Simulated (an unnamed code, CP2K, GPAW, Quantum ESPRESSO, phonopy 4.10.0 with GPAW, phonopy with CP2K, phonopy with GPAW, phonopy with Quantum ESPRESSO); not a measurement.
# SnCl2 (P-3m1): frozen phonons in the unit cell, part 2 of 3

Aim: the zone-centre modes of SnCl2 (P-3m1) from the forces on displaced atoms, in more than one program.

unnamed code; DFT LDA, scalar-relativistic, plane waves, PAW (first level; the others are named where they enter).

So far. Step 4 (Relaxing the cell and atoms): Little changed from the start: no atom moved by 0.005 Å and no cell edge by 0.1 %. Step 5 (Tight relaxation): Little changed from the start: no atom moved by 0.005 Å and no cell edge by 0.1 %.

### Step 6. Linear response in the unnamed code

Linear response needs no supercell and no finite shift, so it serves as the reference. The response to a field is asked too, for the Born charges and infrared strengths.

input.yaml

```yaml
crystal:
  lattice:
    - [4.1359134386, 0.0, 0.0]
    - [-2.0679567193, 3.5818061056, 0.0]
    - [0.0, 0.0, 29.2]
  atoms:
    - { symbol: Sn, position: [0.0, 0.0, 0.3424657534] }
    - { symbol: Cl, position: [0.3333333333, 0.6666666667, 0.3934220524] }
    - { symbol: Cl, position: [0.6666666667, 0.3333333333, 0.2915094544] }
  periodic: [true, true, false]
kpoints:
  mp_grid: { grid: [6, 6, 1] }
hamiltonian:
  xc: lda
scf:
  occupations: { method: fixed }
output:
  eigenvalues: true
phonons:
  method: dfpt
  dielectric: true
```

Run with:

```sh
$ dft run input.yaml --threads 2 --pin off --max-ram 5120MiB --backend cpu --events-out ev --progress --plain --runs-dir out
```

Numbers of over 12 decimals in the logs are rounded to 6 here.

The program printed:

```text
Warning: phonons.dielectric: true without phonons.rigid_motions: the static dielectric tensor ε⁰ will be withheld (ε∞, Z* and the rows of modes are given); for a crystal or a slab, whose only rigid motions are the translations, set phonons.rigid_motions: translations
Warning: crystal.symmetry: narrowed to the stabiliser of the run's FFT grids — unitary ops 12 → 6. A phonons.method: dfpt run fills in the rows of the dynamical matrix that it does not solve by its symmetry operations, which is exact only for operations that map its FFT grids onto themselves: filled in by any other, the frequencies could depend on the order in which like atoms are typed, or, by more than the grids' own error, on where the crystal sits among the grids' points. Excluded: 6 operations. The run can therefore solve more perturbations, solve them on more k-points, or both, and cost more. [rest of the remark cut]
[...]
Crystal: 3 atoms, lattice volume = 432.570 Å³
Basis set: ecut = 420 eV, 8305 PW (Γ), exchange–correlation on 60×60×400 points (8 copies of the dense FFT grid, shifted against one another)
Bands: 18, of which v1, the nominal top of the filled ones, is band 14 counted from 1 (13 counted from 0)
Symmetry: 12 space group operations
k-points: 13 of 36 (irreducible under 2 space group operations, time reversal used)
[...]
SCF iter   1: F=—  HF=-7970.285800 eV  |F-HF|=—  |Δ(HF+E_count)|=         —  Δρ=2.81e-3  dr2=4.44e-2  ethr=1.77e-3  ⟨swp⟩=6.5  Hψ=1311  notcnv=0  defer=21
[...]
SCF iter   9: F=-7970.270768 eV  HF=-7970.270768 eV  |F-HF|=1.13e-10  |Δ(HF+E_count)|=   1.09e-9  Δρ=7.18e-8  dr2=1.63e-11  ethr=1.00e-12  ⟨swp⟩=24.8  Hψ=2599  notcnv=0
SCF 1 converged in 9 iterations: F = -7970.270768 eV  dr2 = 1.63e-11
[...]
DFPT response loops at Γ: preconditioner auto → none (the input reference at scf.mixing.eps_inf says where Resta's filter doesn't serve); β = 0.50; Broyden in place of MSR1
── the response to a field inside a basis, on 6×6×1 k-points: an SCF that follows is theirs, and a resumed run solves both again ──
Bands: 15, of which v1, the nominal top of the filled ones, is band 14 counted from 1 (13 counted from 0)
k-points: 12 of 36 (irreducible under 2 space group operations, time reversal used)
[...]
Eigensolver: Dense (12 Hₖ)
SCF iter   1: F=—  HF=-7970.267767 eV  |F-HF|=—  |Δ(HF+E_count)|=         —  Δρ=4.62e-5  dr2=1.83e-6  ethr=1.00e-1
[...]
SCF iter   3: F=-7970.267768 eV  HF=-7970.267768 eV  |F-HF|=3.54e-9  |Δ(HF+E_count)|=   1.97e-7  Δρ=8.11e-7  dr2=4.61e-9  ethr=1.59e-9
SCF 1 converged in 3 iterations: F = -7970.267768 eV  dr2 = 4.61e-9
[...]
SCF converged after 9 iterations
Free energy (F): -7970.270768 eV
[...]
Internal energy: -7970.270768 eV  (E = F + TS)
E sigma→0 (E₀):  -7970.270768 eV
Fermi energy:    -6.710955 eV
[...]
--- Band table (eV; the first three rows and the last of 13) ---
  k-point 0: bands = [... 10 lower, -8.9253, -8.9253, -8.7812, -7.5434, -4.6121, -2.7189, -2.7189, -0.5107]
  k-point 1: bands = [... 10 lower, -9.1990, -8.8164, -8.7624, -7.1328, -3.9933, -2.9588, -2.4611, -0.1673]
  k-point 2: bands = [... 10 lower, -9.4947, -8.8272, -8.7602, -7.0366, -3.6534, -2.1877, -2.0651, -0.0295]
  k-point 12: bands = [... 10 lower, -9.6647, -8.9532, -8.7282, -6.8852, -3.0778, -2.2524, -1.8873, 0.1813]
--- Phonons (Γ-DFPT): 6 representative perturbations + reference, on 13 of 36 k-points (Σ response iterations 28) ---
  ASR residual: 2.621e-4 → 0.000e0 eV/Å²; symmetrization residual: 3.075e-5 eV/Å²
  The last average, over the group as it would stand without the narrowing to the FFT grids, took up to 1.651e-5 eV/Å² of the zone centre's force constants
  ASR residual per site (eV/Å²): 2.62e-4 3.04e-5 3.06e-5
  Γ frequencies (cm⁻¹): 0.00 0.00 0.00 70.82 70.82 152.99 152.99 176.88 211.88
  ε∞ (high-frequency dielectric tensor):
        1.799312    -0.000000     0.000000
       -0.000000     1.799312    -0.000000
        0.000000    -0.000000     1.142369
  α∞ (the layer's polarisability for a field applied outside it; Å, Gaussian; ε∞ is over the cell's 29.200 Å):
        1.857331    -0.000000     0.000000
       -0.000000     1.857331    -0.000000
        0.000000    -0.000000     0.330818
  ε⁰ (static dielectric tensor): not given — the deck does not say what the cell's rigid motions are, and on a molecule in a box or a wire the rigid rotations would enter the sum over the modes at Γ. For a crystal or a slab, whose only rigid motions are the translations, set phonons.rigid_motions: translations.
  Born effective charges Z* (e; rows j = field, columns β = displacement):
    site 0:
         4.20606   -0.00000    0.00000
        -0.00000    4.20606    0.00000
         0.00000   -0.00000    0.48522
    site 1:
        -2.10303    0.00000   -0.00000
         0.00000   -2.10303   -0.00000
        -0.00000    0.00000   -0.24261
    site 2:
        -2.10303    0.00000   -0.00000
         0.00000   -2.10303   -0.00000
        -0.00000    0.00000   -0.24261
  Z* charge neutrality: 2.265e-3 e pre-enforcement
  solved inside a basis spanned on kpoints, on 6×6×1 k-points, its susceptibility summed on 10×10×1: ε∞ is read to err by 3.2e-3, Z* by 1.7e-2 e (field_mesh: kpoints solves on kpoints); Z* is corrected for what the basis lacks
  optical modes at Γ without the LO–TO term, one row a degenerate level:
      ω (cm⁻¹)  modes    IR ((D/Å)²/amu)
         70.82      2            18.3895
        152.99      2             0.0000
        176.88      1             0.0000
        211.88      1             0.1224
```

Run time: 95 s. Hardware: 2 threads of Arm Neoverse V1, shared host; peak memory 1.1 GiB.

Worked out from the results:

| Property | Result |
| --- | --- |
| sum-rule residual before enforcement | 2.62e-4 eV/Å² |
| miss of the charge sum rule | 0.002265 e |
| estimated error of the dielectric tensor | 0.003180 |
| estimated error of the Born charges | 0.01665 e |
| highest optical zone-centre mode (no LO-TO term) | 211.9 cm⁻¹ |
| lowest optical zone-centre mode | 70.82 cm⁻¹ |
| mean high-frequency dielectric constant | 1.580 |
| largest Born charge in size (third of the trace) | 2.966 e |

No LO-TO term; unit eigenvectors of the mass-weighted matrix. The modes at Γ (shares of kinetic energy by element, %):

| mode | frequency (cm⁻¹) | Sn % | Cl % |
| --- | --- | --- | --- |
| 1 | 0.0 | 63 | 37 |
| 2 | 0.0 | 63 | 37 |
| 3 | 0.0 | 63 | 37 |
| 4 | 70.8 | 37 | 63 |
| 5 | 70.8 | 37 | 63 |
| 6 | 153.0 | 0 | 100 |
| 7 | 153.0 | 0 | 100 |
| 8 | 176.9 | 0 | 100 |
| 9 | 211.9 | 37 | 63 |

Displacements in mode 5 (70.8 cm⁻¹), the largest set to 1:
```
Sn1  0.11  0.60  0.00
Cl2 -0.18 -1.00  0.00
Cl3 -0.18 -1.00  0.00
```

Displacements in mode 7 (153.0 cm⁻¹), the largest set to 1:
```
Sn1  0.00  0.00  0.00
Cl2  0.48  1.00  0.00
Cl3 -0.48 -1.00  0.00
```

Transverse modes. Infrared lines, with heights relative to the strongest:

| position (cm⁻¹) | label | IR intensity ((D/Å)²/amu), degenerate modes summed, relative |
| --- | --- | --- |
| 71 | Eu | 100 |
| 153 | Eg | 0.0 |
| 177 | A1g | 0.0 |
| 212 | A2u | 0.7 |

The lowest optical mode at Γ lies at 71 cm⁻¹.

### Step 7. Relaxing the cell, GPAW LDA

A level has its own equilibrium cell, which is sought here; levels that aren't relaxed below take the first one's cell. Plane waves don't move with the atoms and converge with the cutoff; the PAW setups add fixed atomic parts.

This step: DFT LDA, scalar-relativistic, plane waves, GPAW PAW setups (GPAW 26.7.0).

relax.py

```python
import os
import numpy as np
from ase.io import read, write
from gpaw import GPAW, PW, FermiDirac
from ase.constraints import FixSymmetry
from ase.optimize import BFGS
from ase.filters import FrechetCellFilter

def calculator(label):
    return GPAW(mode=PW(650), xc='LDA', kpts={'size': (6, 6, 1), 'gamma': True}, occupations=FermiDirac(0.01),
                convergence={'forces': 1e-4, 'density': 1e-7}, maxiter=200, txt=label + '.txt')

atoms = read('POSCAR')
atoms.set_constraint(FixSymmetry(atoms, symprec=1e-3))
atoms.calc = calculator('relax')
opt = BFGS(FrechetCellFilter(atoms, mask=[1, 1, 0, 0, 0, 1]), trajectory='relax.traj')
if not opt.run(fmax=0.002, steps=80):
    raise RuntimeError('relaxation not converged')
print('cell', atoms.cell.cellpar().round(4), 'volume per atom', round(atoms.get_volume() / len(atoms), 4))
```

POSCAR

```
Sn Cl
 1.0000000000000000
     4.1359134385575906    0.0000000000000000    0.0000000000000000
    -2.0679567192787953    3.5818061056443233    0.0000000000000000
     0.0000000000000000    0.0000000000000000   29.1999999999999993
 Sn  Cl 
   1   2
Direct
  0.0000000000000000  0.0000000000000000  0.3424657533999999
  0.3333333333333333  0.6666666666666666  0.3934220523788639
  0.6666666666666665  0.3333333333333333  0.2915094544211359
```

Run with:

```sh
$ mpirun -n 2 gpaw python relax.py
```

The program printed:

```text
[clock times left out]
Step          Energy          fmax
BFGS:    0      -11.873239        0.026155
BFGS:    1      -11.873253        0.023343
BFGS:    2      -11.873281        0.006513
BFGS:    3      -11.873276        0.006442
BFGS:    4      -11.873240        0.000630
cell [  4.1262   4.1262  29.2     90.      90.     120.    ] volume per atom 143.5157
cell [  4.1262   4.1262  29.2     90.      90.     120.    ] volume per atom 143.5157
```

The steps of the relaxation:

| step | energy less that of the first step (eV) | largest force (eV/Å) | volume (Å³) |
| --- | --- | --- | --- |
| 1 | 0.0000 | 0.0107 | 432.57 |
| 2 | 0.0000 | 0.0087 | 432.46 |
| 3 | 0.0000 | 0.0065 | 431.65 |
| 4 | 0.0000 | 0.0064 | 431.63 |
| 5 | 0.0000 | 0.0006 | 430.55 |

| cell as run | before | after | change |
| --- | --- | --- | --- |
| a (Å) | 4.136 | 4.126 | -0.2 % |
| b (Å) | 4.136 | 4.126 | -0.2 % |

The relaxed structure:

```xyz
3
Lattice="4.1262 0.0000 0.0000 -2.0631 3.5734 0.0000 0.0000 0.0000 29.2000" Properties=species:S:1:pos:R:3
Sn    0.0000    0.0000   10.0000
Cl    0.0000    2.3823   11.4918
Cl    2.0631    1.1911    8.5082
```

Worked out from the results:

* area per atom: 4.915 Å²

The cutoff is raised for this step, since the stress converges more slowly than the forces and a low one would shrink the cell.

### Step 8. Displaced cells, GPAW LDA (own cell)

At the zone centre all cells move alike, so single atoms of the unit cell are moved, by 0.01 Å along the few directions that symmetry leaves unlike. In this tall cell the chosen directions point almost along c, so the in-plane shifts are only some thousandths of an Å and the in-plane and shear modes carry more noise.

forces.py

```python
import os
import numpy as np
from ase.io import read, write
from gpaw import GPAW, PW, FermiDirac
from glob import glob
from ase.parallel import parprint, world

def calculator(label):
    return GPAW(mode=PW(500), xc='LDA', kpts={'size': (6, 6, 1), 'gamma': True}, occupations=FermiDirac(0.01),
                convergence={'forces': 1e-4, 'density': 1e-7}, maxiter=200, txt=label + '.txt')

forces = []
for name in sorted(glob('POSCAR-*')):
    atoms = read(name, format='vasp')
    atoms.calc = calculator(name.replace('POSCAR', 'disp'))
    forces.append(atoms.get_forces())
    parprint(name, 'energy', round(atoms.get_potential_energy(), 6), 'eV  largest force', round(float(abs(forces[-1]).max()), 5), 'eV/A', flush=True)
if world.rank == 0:
    np.save('forces.npy', np.array(forces))
```

POSCAR

```
Sn Cl
 1.0000000000000000
     4.1262319804230492    0.0000000000000000    0.0000000000000000
    -2.0631159902115250    3.5734217169541358    0.0000000000000000
     0.0000000000000000    0.0000000000000000   29.1999999999999957
 Sn  Cl 
   1   2
Direct
  0.0000000000000000  0.0000000000000000  0.3424658000000001
  0.3333333333333333  0.6666666666666666  0.3935557500000000
  0.6666666666666666  0.3333333333333333  0.2913758500000000
```

displace.py

```python
import phonopy
from phonopy.interface.calculator import read_crystal_structure, write_supercells_with_displacements

cell, info = read_crystal_structure('POSCAR', interface_mode='vasp')
ph = phonopy.Phonopy(cell, supercell_matrix=[1, 1, 1], primitive_matrix='P')
ph.generate_displacements(distance=0.01)
write_supercells_with_displacements('vasp', ph.supercell, ph.supercells_with_displacements)
ph.save('phonopy_disp.yaml')
print(len(ph.supercells_with_displacements), 'displaced supercells of', len(ph.supercell), 'atoms')
```

Run with:

```sh
$ python displace.py
$ mpirun -n 2 gpaw python forces.py
```

The program printed:

```text
POSCAR-001 energy -11.836505 eV  largest force 0.07194 eV/A
POSCAR-002 energy -11.836671 eV  largest force 0.03822 eV/A
POSCAR-003 energy -11.836671 eV  largest force 0.03829 eV/A
```

Numbers from this step:

| Quantity | Value |
| --- | --- |
| net force left over, by displaced cell | 2.00e-5, 8.00e-5, 5.00e-5 eV/Å |

The largest force components lie between 0.038 and 0.072 eV/Å.

### Step 9. Force constants by phonopy, GPAW LDA (own cell)

Forces over shifts give the constants, symmetry fills in the rest, and the drift of the forces is removed so that the acoustic modes vanish at Γ.

phonons.py

```python
import numpy as np
import phonopy

ph = phonopy.load('phonopy_disp.yaml', produce_fc=False, is_nac=False)
f = np.load('forces.npy')
ph.forces = f - f.mean(axis=1, keepdims=True)
ph.produce_force_constants()
ph.symmetrize_force_constants()
ph.run_qpoints([[0, 0, 0]])
print('THz', np.round(ph.qpoints.frequencies[0], 3))
ph.set_irreps([0, 0, 0], degeneracy_tolerance=0.05)
ph.show_irreps()
```

Run with:

```sh
$ python phonons.py
```

The program printed:

```text
THz [-0.     0.     0.     2.127  2.127  4.571  4.571  5.312  6.326]

-------------------------------
  Irreducible representations
-------------------------------
q-point: [0. 0. 0.]
Point group: -3m
Point group at q-point: -3m

Original rotation matrices:

     1         2         3         4         5         6
 --------  --------  --------  --------  --------  --------
  1  0  0  -1  0  0   0 -1  0   0  1  0  -1  1  0   1 -1  0
  0  1  0   0 -1  0   1 -1  0  -1  1  0  -1  0  0   1  0  0
  0  0  1   0  0 -1   0  0  1   0  0 -1   0  0  1   0  0 -1

     7         8         9        10        11        12
 --------  --------  --------  --------  --------  --------
  0  1  0   0 -1  0   1 -1  0  -1  1  0  -1  0  0   1  0  0
  1  0  0  -1  0  0   0 -1  0   0  1  0  -1  1  0   1 -1  0
  0  0 -1   0  0  1   0  0 -1   0  0  1   0  0 -1   0  0  1

Transformation matrix:

 1.000 -0.000  0.000
 0.000  1.000  0.000
 0.000  0.000  1.000

Rotation matrices after transformation matrix:

     E         i        C3        S6        C3        S6
 --------  --------  --------  --------  --------  --------
  1  0  0  -1  0  0   0 -1  0   0  1  0  -1  1  0   1 -1  0
  0  1  0   0 -1  0   1 -1  0  -1  1  0  -1  0  0   1  0  0
  0  0  1   0  0 -1   0  0  1   0  0 -1   0  0  1   0  0 -1

    C2'       sgd       C2'       sgd       C2'       sgd
 --------  --------  --------  --------  --------  --------
  0  1  0   0 -1  0   1 -1  0  -1  1  0  -1  0  0   1  0  0
  1  0  0  -1  0  0   0 -1  0   0  1  0  -1  1  0   1 -1  0
  0  0 -1   0  0  1   0  0 -1   0  0  1   0  0 -1   0  0  1

Character table:

  1 (  -0.000): Not found. Try adjusting tolerance value in IRREPS.
    ( 3,   0.0) ( 3, 180.0) ( 0,   0.0) ( 0,   0.0) ( 0,   0.0) ( 0,   0.0)
    ( 1, 180.0) ( 1,   0.0) ( 1, 180.0) ( 1,   0.0) ( 1, 180.0) ( 1,   0.0)

  4 (   2.127): Eu
    ( 2,   0.0) ( 2, 180.0) ( 1, 180.0) ( 1,   0.0) ( 1, 180.0) ( 1,   0.0)
    ( 0,   0.0) ( 0,   0.0) ( 0,   0.0) ( 0,   0.0) ( 0,   0.0) ( 0,   0.0)

  6 (   4.571): Eg
    ( 2,   0.0) ( 2,   0.0) ( 1, 180.0) ( 1, 180.0) ( 1, 180.0) ( 1, 180.0)
    ( 0,   0.0) ( 0,   0.0) ( 0,   0.0) ( 0,   0.0) ( 0,   0.0) ( 0,   0.0)

  8 (   5.312): A1g
    ( 1,   0.0) ( 1,   0.0) ( 1,   0.0) ( 1,   0.0) ( 1,   0.0) ( 1,   0.0)
    ( 1,   0.0) ( 1,   0.0) ( 1,   0.0) ( 1,   0.0) ( 1,   0.0) ( 1,   0.0)

  9 (   6.326): A2u
    ( 1,   0.0) ( 1, 180.0) ( 1,   0.0) ( 1, 180.0) ( 1,   0.0) ( 1, 180.0)
    ( 1, 180.0) ( 1,   0.0) ( 1, 180.0) ( 1,   0.0) ( 1, 180.0) ( 1,   0.0)
```

Worked out from the results:

```yaml
highest_optical_zone_centre_mode_no_lo_to_term: 211 cm⁻¹
lowest_optical_zone_centre_mode: 70.96 cm⁻¹
```

No LO-TO term; unit eigenvectors of the mass-weighted matrix. The modes at Γ (shares of kinetic energy by element, %):

| mode | frequency (cm⁻¹) | Sn % | Cl % |
| --- | --- | --- | --- |
| 1 | 0.0 | 63 | 37 |
| 2 | 0.0 | 63 | 37 |
| 3 | 0.0 | 63 | 37 |
| 4 | 71.0 | 37 | 63 |
| 5 | 71.0 | 37 | 63 |
| 6 | 152.5 | 0 | 100 |
| 7 | 152.5 | 0 | 100 |
| 8 | 177.2 | 0 | 100 |
| 9 | 211.0 | 37 | 63 |

The highest optical mode goes from 211.9 cm⁻¹ in the first level to 211.0 cm⁻¹, in a cell 0.5 % smaller.

### Step 10. The two compared: unnamed-code LDA and GPAW LDA 500 (own cell)

Modes are matched by rank at each shared wavevector, so modes of unlike symmetry can be paired where their order differs.

Numbers from this step:

```yaml
root_mean_square_difference: 0.49 cm⁻¹
largest_difference: 0.88 cm⁻¹
```

Mode numbers are those of the first run; the acoustic modes at Γ are left out. Frequencies side by side, by row:

| q (reciprocal lattice) | mode | unnamed-code LDA (cm⁻¹) | GPAW LDA 500 (own cell) (cm⁻¹) |
| --- | --- | --- | --- |
| 0 0 0 | 4 | 70.82 | 70.96 |
| 0 0 0 | 5 | 70.82 | 70.96 |
| 0 0 0 | 6 | 153 | 152.5 |
| 0 0 0 | 7 | 153 | 152.5 |
| 0 0 0 | 8 | 176.9 | 177.2 |
| 0 0 0 | 9 | 211.9 | 211 |

The largest difference on the solved modes is 0.88 cm⁻¹, 0.42 % of the first level's highest frequency.

### Step 11. The level's own cell, Quantum ESPRESSO LDA

A level has its own equilibrium cell, which is sought here; levels that aren't relaxed below take the first one's cell. Plane waves with PseudoDojo NC potentials: the basis doesn't move with the atoms and converges with the cutoff.

This step: DFT LDA, scalar-relativistic, plane waves, PseudoDojo norm-conserving pseudopotentials (Quantum ESPRESSO 7.5).

relax.py

```python
import os
import numpy as np
from ase.io import read, write
from ase.calculators.espresso import Espresso, EspressoProfile
from ase.constraints import FixSymmetry
from ase.optimize import BFGS
from ase.filters import FrechetCellFilter

def calculator(label):
    return Espresso(profile=EspressoProfile(command='mpirun -n 2 pw.x -nk 2', pseudo_dir=os.path.abspath('pseudo')), directory=label,
                    pseudopotentials={'Sn': 'Sn.upf', 'Cl': 'Cl.upf'}, kpts=(6, 6, 1),
                    input_data=dict(ecutwfc=75.0, ecutrho=300.0, occupations='smearing', smearing='gaussian', degauss=0.002, conv_thr=1e-10,
                                    mixing_beta=0.7, electron_maxstep=200, tprnfor=True, tstress=True))

atoms = read('POSCAR')
atoms.set_constraint(FixSymmetry(atoms, symprec=1e-3))
atoms.calc = calculator('relax')
opt = BFGS(FrechetCellFilter(atoms, mask=[1, 1, 0, 0, 0, 1]), trajectory='relax.traj')
if not opt.run(fmax=0.002, steps=80):
    raise RuntimeError('relaxation not converged')
print('cell', atoms.cell.cellpar().round(4), 'volume per atom', round(atoms.get_volume() / len(atoms), 4))
```

POSCAR

```
Sn Cl
 1.0000000000000000
     4.1359134385575906    0.0000000000000000    0.0000000000000000
    -2.0679567192787953    3.5818061056443233    0.0000000000000000
     0.0000000000000000    0.0000000000000000   29.1999999999999993
 Sn  Cl 
   1   2
Direct
  0.0000000000000000  0.0000000000000000  0.3424657533999999
  0.3333333333333333  0.6666666666666666  0.3934220523788639
  0.6666666666666665  0.3333333333333333  0.2915094544211359
```

Run with:

```sh
$ python relax.py
```

The program printed:

```text
[clock times left out]
Step          Energy          fmax
BFGS:    0    -3033.385457        0.005867
BFGS:    1    -3033.385459        0.005391
BFGS:    2    -3033.385464        0.002781
BFGS:    3    -3033.385464        0.002913
BFGS:    4    -3033.385469        0.003176
BFGS:    5    -3033.385470        0.001852
cell [  4.1345   4.1345  29.2     90.      90.     120.    ] volume per atom 144.0882
```

Little changed from the start: no atom moved by 0.005 Å and no cell edge by 0.1 %.

Numbers from this step:

```
area per atom : 4.935 Å²
```

The cutoff is raised for this step, since the stress converges more slowly than the forces and a low one would shrink the cell.

[end of part 2 of 3]

[Host names and launcher messages were left out of these logs when they were recorded.]

[Logs are printed without paths, hosts, clocks, repeated set-up lines and the standing remarks that a program may print on its own settings, such as how far it seeks lower states.]

[Hosts, paths, dates, database ids (printed as entryN), source tags and the programs' standing remarks are cut or masked in the printed files.]
